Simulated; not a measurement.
# W(100) / 4.5 Å / 1 layer V(100) / 5.5 Å / W(100) under bias, part 2 of 2

Aim: the current through W(100) / 4.5 Å / 1 layer V(100) / 5.5 Å / W(100) against voltage, with the density solved under bias.

unnamed code; plane-wave DFT, PBE, PAW files; density and current solved under bias between two reservoirs (Landauer), atoms on ideal sites; PAW set soft_1.

So far. Step 2 (With a voltage probe of 50 meV): The biased cycles converged, and the potential of a lead differs from one period to the next by at most 72 meV, more than the few hundredths of an eV wanted.

### Step 3. Coherent transport alone

The probe is taken away, which leaves coherent transport: elastic scattering and the film's resonances stay, the loss of phase and energy in the film goes, and states bound in the film are filled by rule, by the side they lie on.

input.yaml reads:

```yaml
crystal:
  lattice:
    - [3.1648, 0.0, 0.0]
    - [0.0, 3.1648, 0.0]
    - [0.0, 0.0, 68.3072]
  atoms:
    - { symbol: W, position: [0.0, 0.0, 0.1024782161] }
    - { symbol: W, position: [0.5, 0.5, 0.1256441488] }
    - { symbol: W, position: [0.0, 0.0, 0.1488100815] }
    - { symbol: W, position: [0.5, 0.5, 0.1719760142] }
    - { symbol: W, position: [0.0, 0.0, 0.195141947] }
    - { symbol: W, position: [0.5, 0.5, 0.2183078797] }
    - { symbol: W, position: [0.0, 0.0, 0.2414738124] }
    - { symbol: W, position: [0.5, 0.5, 0.2646397452] }
    - { symbol: W, position: [0.0, 0.0, 0.2878056779] }
    - { symbol: W, position: [0.5, 0.5, 0.3109716106] }
    - { symbol: W, position: [0.0, 0.0, 0.3341375433] }
    - { symbol: W, position: [0.5, 0.5, 0.3573034761] }
    - { symbol: W, position: [0.0, 0.0, 0.3804694088] }
    - { symbol: W, position: [0.5, 0.5, 0.4036353415] }
    - { symbol: W, position: [0.0, 0.0, 0.4268012742] }
    - { symbol: V, position: [0.5, 0.5, 0.4926801274] }
    - { symbol: W, position: [0.0, 0.0, 0.5731987258] }
    - { symbol: W, position: [0.5, 0.5, 0.5963646585] }
    - { symbol: W, position: [0.0, 0.0, 0.6195305912] }
    - { symbol: W, position: [0.5, 0.5, 0.6426965239] }
    - { symbol: W, position: [0.0, 0.0, 0.6658624567] }
    - { symbol: W, position: [0.5, 0.5, 0.6890283894] }
    - { symbol: W, position: [0.0, 0.0, 0.7121943221] }
    - { symbol: W, position: [0.5, 0.5, 0.7353602548] }
    - { symbol: W, position: [0.0, 0.0, 0.7585261876] }
    - { symbol: W, position: [0.5, 0.5, 0.7816921203] }
    - { symbol: W, position: [0.0, 0.0, 0.804858053] }
    - { symbol: W, position: [0.5, 0.5, 0.8280239858] }
    - { symbol: W, position: [0.0, 0.0, 0.8511899185] }
    - { symbol: W, position: [0.5, 0.5, 0.8743558512] }
    - { symbol: W, position: [0.0, 0.0, 0.8975217839] }
kpoints:
  mp_grid: { grid: [6, 6, 1] }
hamiltonian:
  xc: pbe
  pseudopotentials: { kind: paw, paw: { folder: soft_1 } }
scf:
  occupations: { method: fermi_dirac, width: 0.1 }
  max_iter: 80
output:
  current_voltage:
    leads: [[6, 8], [22, 24]]
    bias: [0.5]
    kmesh: [12, 12]
    de: 0.036
    electrode_ends: [14, 16]
  write_potential: true
  write_density: true
  volumetric_format: npy
```

Run with:

```sh
$ dft run input.yaml --threads 4 --pin off --max-ram 15360MiB --backend cpu --events-out ev --progress --plain --runs-dir out
```

Numbers of over 12 decimals in the logs are rounded to 6 here.

The log of the run:

```text
[...]
Crystal: 31 atoms, lattice volume = 684.162 Å³
Basis set: ecut = 420 eV, 13477 PW (Γ)
Bands: 260, of which v1, the nominal top of the filled ones, is band 217 counted from 1 (216 counted from 0)
Symmetry: 8 space group operations
[...]
k-points: 10 of 36
[...]
SCF iter   1: F=—  HF=-314491.879941 eV  |F-HF|=—  |Δ(HF+E_count)|=         —  Δρ=8.45e-2  dr2=1.59e3  ethr=3.10e-3  ⟨swp⟩=8.6  Hψ=11592  notcnv=0
[...]
SCF iter  21: F=-314475.673597 eV  HF=-314475.673597 eV  |F-HF|=8.03e-9  |Δ(HF+E_count)|=  2.33e-10  Δρ=3.70e-7  dr2=8.95e-9  ethr=2.31e-11  ⟨swp⟩=2.0  Hψ=2843  notcnv=0
SCF 1 converged in 21 iterations: F = -314475.673597 eV  dr2 = 8.95e-9
[...]
bias +0 V, iteration  1: dr2 2.96e-2 eV, mean Fermi level 14.7995 eV
bias +0 V, iteration  2: dr2 1.81e-3 eV, mean Fermi level 14.8010 eV
bias +0 V, iteration  3: dr2 6.62e-4 eV, mean Fermi level 14.8009 eV
bias +0 V, iteration  4: dr2 1.69e-4 eV, mean Fermi level 14.8012 eV
bias +0 V, iteration  5: dr2 2.79e-5 eV, mean Fermi level 14.8014 eV
bias +0 V, iteration  6: dr2 1.20e-6 eV, mean Fermi level 14.8015 eV
bias +0 V, iteration  7: dr2 5.95e-8 eV, mean Fermi level 14.8016 eV
bias +0.5 V, iteration  1: dr2 4.02e2 eV, mean Fermi level 14.7659 eV
bias +0.5 V, iteration  2: dr2 5.70e1 eV, mean Fermi level 14.7793 eV
bias +0.5 V, iteration  3: dr2 1.68e1 eV, mean Fermi level 14.7919 eV
bias +0.5 V, iteration  4: dr2 4.05e-1 eV, mean Fermi level 14.7983 eV
bias +0.5 V, iteration  5: dr2 1.68e-2 eV, mean Fermi level 14.7995 eV
bias +0.5 V, iteration  6: dr2 7.88e-3 eV, mean Fermi level 14.7989 eV
bias +0.5 V, iteration  7: dr2 2.80e-3 eV, mean Fermi level 14.7993 eV
bias +0.5 V, iteration  8: dr2 9.90e-5 eV, mean Fermi level 14.7999 eV
bias +0.5 V, iteration  9: dr2 8.26e-5 eV, mean Fermi level 14.7998 eV
bias +0.5 V, iteration 10: dr2 2.29e-6 eV, mean Fermi level 14.7999 eV
bias +0.5 V, iteration 11: dr2 2.57e-7 eV, mean Fermi level 14.7999 eV
bias +0.5 V, iteration 12: dr2 2.10e-7 eV, mean Fermi level 14.7999 eV
bias +0.5 V, iteration 13: dr2 5.07e-8 eV, mean Fermi level 14.7999 eV
transmission: 101 of 1008 steps passed
transmission: 203 of 1008 steps passed
[...]
transmission: 1036 of 1036 steps passed
[...]
SCF converged after 21 iterations
Free energy (F): -314475.673597 eV
[...]
Internal energy: -314474.822781 eV  (E = F + TS)
E sigma→0 (E₀):  -314475.248189 eV
Entropy (-TS):   -0.850817 eV (-27.446 meV/atom)
Fermi energy:    14.801483 eV
[...]
--- Band table (eV; the first three rows and the last of 10) ---
  k-point 0: bands = [... 213 lower, 14.3502, 14.4955, 14.4972, 14.5070, 14.5082, 14.5385, 14.5385, 14.5400, ... 39 higher]
  k-point 1: bands = [... 213 lower, 14.7499, 14.9040, 14.9052, 14.9234, 14.9242, 14.9249, 14.9253, 15.0220, ... 39 higher]
  k-point 2: bands = [... 213 lower, 14.5150, 14.5151, 14.5312, 14.7497, 14.7996, 14.8004, 14.9640, 14.9657, ... 39 higher]
  k-point 9: bands = [... 213 lower, 15.3517, 16.4870, 16.7041, 16.7050, 16.7135, 16.7325, 16.9403, 16.9403, ... 39 higher]
--- Current–voltage curve ---
[...]
electrodes : end at 29.15 and 39.15 Å
  density    : 380 bands, filled at a thermal energy of 1.000e-1 eV; current at 300 K
[...]
At 0 V the conductance is 5.5156e-6 S, 5.5068e13 S/m².
  At 0.5 V, more electrons lie in bound states, which couple to no lead and are filled by their side, than have moved since 0 V: before a thin film that holds them the field can be low. See output.current_voltage.electrode_ends.
```

The job ended after 14 min (4 threads of Arm Neoverse V1, shared host; peak memory 5.7 GiB).

This step gave:

* conductance at 0 V: 5.51e13 S/m²
* conductance at 0 V per cell: 0.07119 G₀
* current at 0.5 V: 1.59e-6 A
* voltage drop at 0.5 V: 0.4824 V
* I/V at the lowest positive bias, per cell: 0.04094 G₀

Cell area 10.016 Å². Table of current through one cell, I by bias:

```tsv
bias (V)	current through one cell, I (μA)
0.000	0
0.500	1.59
```

Curves for up to five of the biases; the window between the two Fermi levels is ±V/2. The transmission per spin, zone mean by energy, zero at the mean Fermi level; read off at these points:

```tsv
energy (eV)	0 V	0.5 V
-0.540	-	0.00723
-0.504	-	0.00551
-0.468	-	0.00457
-0.432	-	0.0285
-0.396	-	0.00402
-0.360	-	0.0108
-0.324	-	0.0270
-0.288	0.0206	0.0258
-0.252	0.0153	0.0192
-0.216	0.0117	0.0441
-0.180	0.0164	0.0241
-0.144	0.0264	0.0402
-0.108	0.0756	0.00896
-0.072	0.0563	0.00934
-0.036	0.0685	0.0268
0.000	0.0568	0.0743
0.036	0.0824	0.0389
0.072	0.106	0.0530
0.108	0.0598	0.0734
0.144	0.0542	0.0664
0.180	0.0690	0.0586
0.216	0.0662	0.0510
0.252	0.0996	0.0535
0.288	0.0568	0.0552
0.324	-	0.0588
0.360	-	0.100
0.396	-	0.0689
0.432	-	0.0655
0.468	-	0.0566
0.504	-	0.0727
0.540	-	0.0584
```

Open channels of the leads at 0 V, zone mean against energy, zero at the Fermi level:

```tsv
energy (eV)	channels left	channels right
-0.288	1.15	1.15
-0.252	1.26	1.26
-0.216	1.24	1.24
-0.180	1.24	1.24
-0.144	1.15	1.15
-0.108	1.18	1.18
-0.072	1.24	1.24
-0.036	1.26	1.26
0.000	1.26	1.26
0.036	1.35	1.35
0.072	1.40	1.40
0.108	1.43	1.43
0.144	1.43	1.43
0.180	1.43	1.43
0.216	1.49	1.49
0.252	1.60	1.60
0.288	1.26	1.43
```

The Hartree potential energy less that at 0 V, planar mean, 0.5 V by z:

```tsv
z (Å)	Hartree potential energy less that at 0 V, planar mean, 0.5 V (eV)
2.5	0.126
5.0	0.238
7.5	0.248
10.0	0.249
12.5	0.248
15.0	0.247
17.5	0.246
20.0	0.245
22.5	0.244
25.0	0.239
27.5	0.219
30.0	0.202
32.5	0.135
35.0	-0.0163
37.5	-0.229
40.0	-0.243
42.5	-0.239
45.0	-0.236
47.5	-0.237
50.0	-0.241
52.5	-0.247
55.0	-0.250
57.5	-0.252
60.0	-0.253
62.5	-0.254
65.0	-0.167
67.5	-0.0414
```

The conductance at 0 V is 5.5e13 S/m², 20 % under the 6.8e13 S/m² of the last finished run.

### Step 4. Summary of results

```json
{"conductance at 0 V, with the probe": "6.8e13 S/m²", "current density at 0.5 V, with the probe": "2.93e13 A/m²", "voltage drop at 0.5 V, with the probe": "0.465 V"}
```

In words: With the voltage probe the junction passes 2.9e13 A/m² at 0.5 V and has a conductance of 6.8e13 S/m² at 0 V. With 0.089 G0 per surface cell the junction lies between tunnelling and contact. 93.1 % of the bias falls between the cuts in the two leads at 0.5 V, the rest at the reservoirs. The leads' potential fails to repeat by up to 72 meV, more than the few hundredths of an eV wanted. On every other k-point the current with the probe differs by up to 53 % (at 0.5 V), so these currents give the order of magnitude alone. On every other k-point the current without the probe differs by up to 63 % (at 0.5 V), so these currents give the order of magnitude alone. With the voltage probe the current at 0.5 V is 1.85 times that of coherent transport alone; a probe lets electrons enter the film and leave at another wavevector and energy, and it also changes the film's filling under bias. Spin-orbit coupling is left out, which matters for W. V(100) is stretched by 4.6 % in plane to fit W(100).

[Logs are printed without paths, hosts, clocks, repeated set-up lines and the standing remarks that a program may print on its own settings, such as how far it seeks lower states.]

[Hosts, paths, dates, database ids (printed as entryN), source tags and the programs' standing remarks are cut or masked in the printed files.]
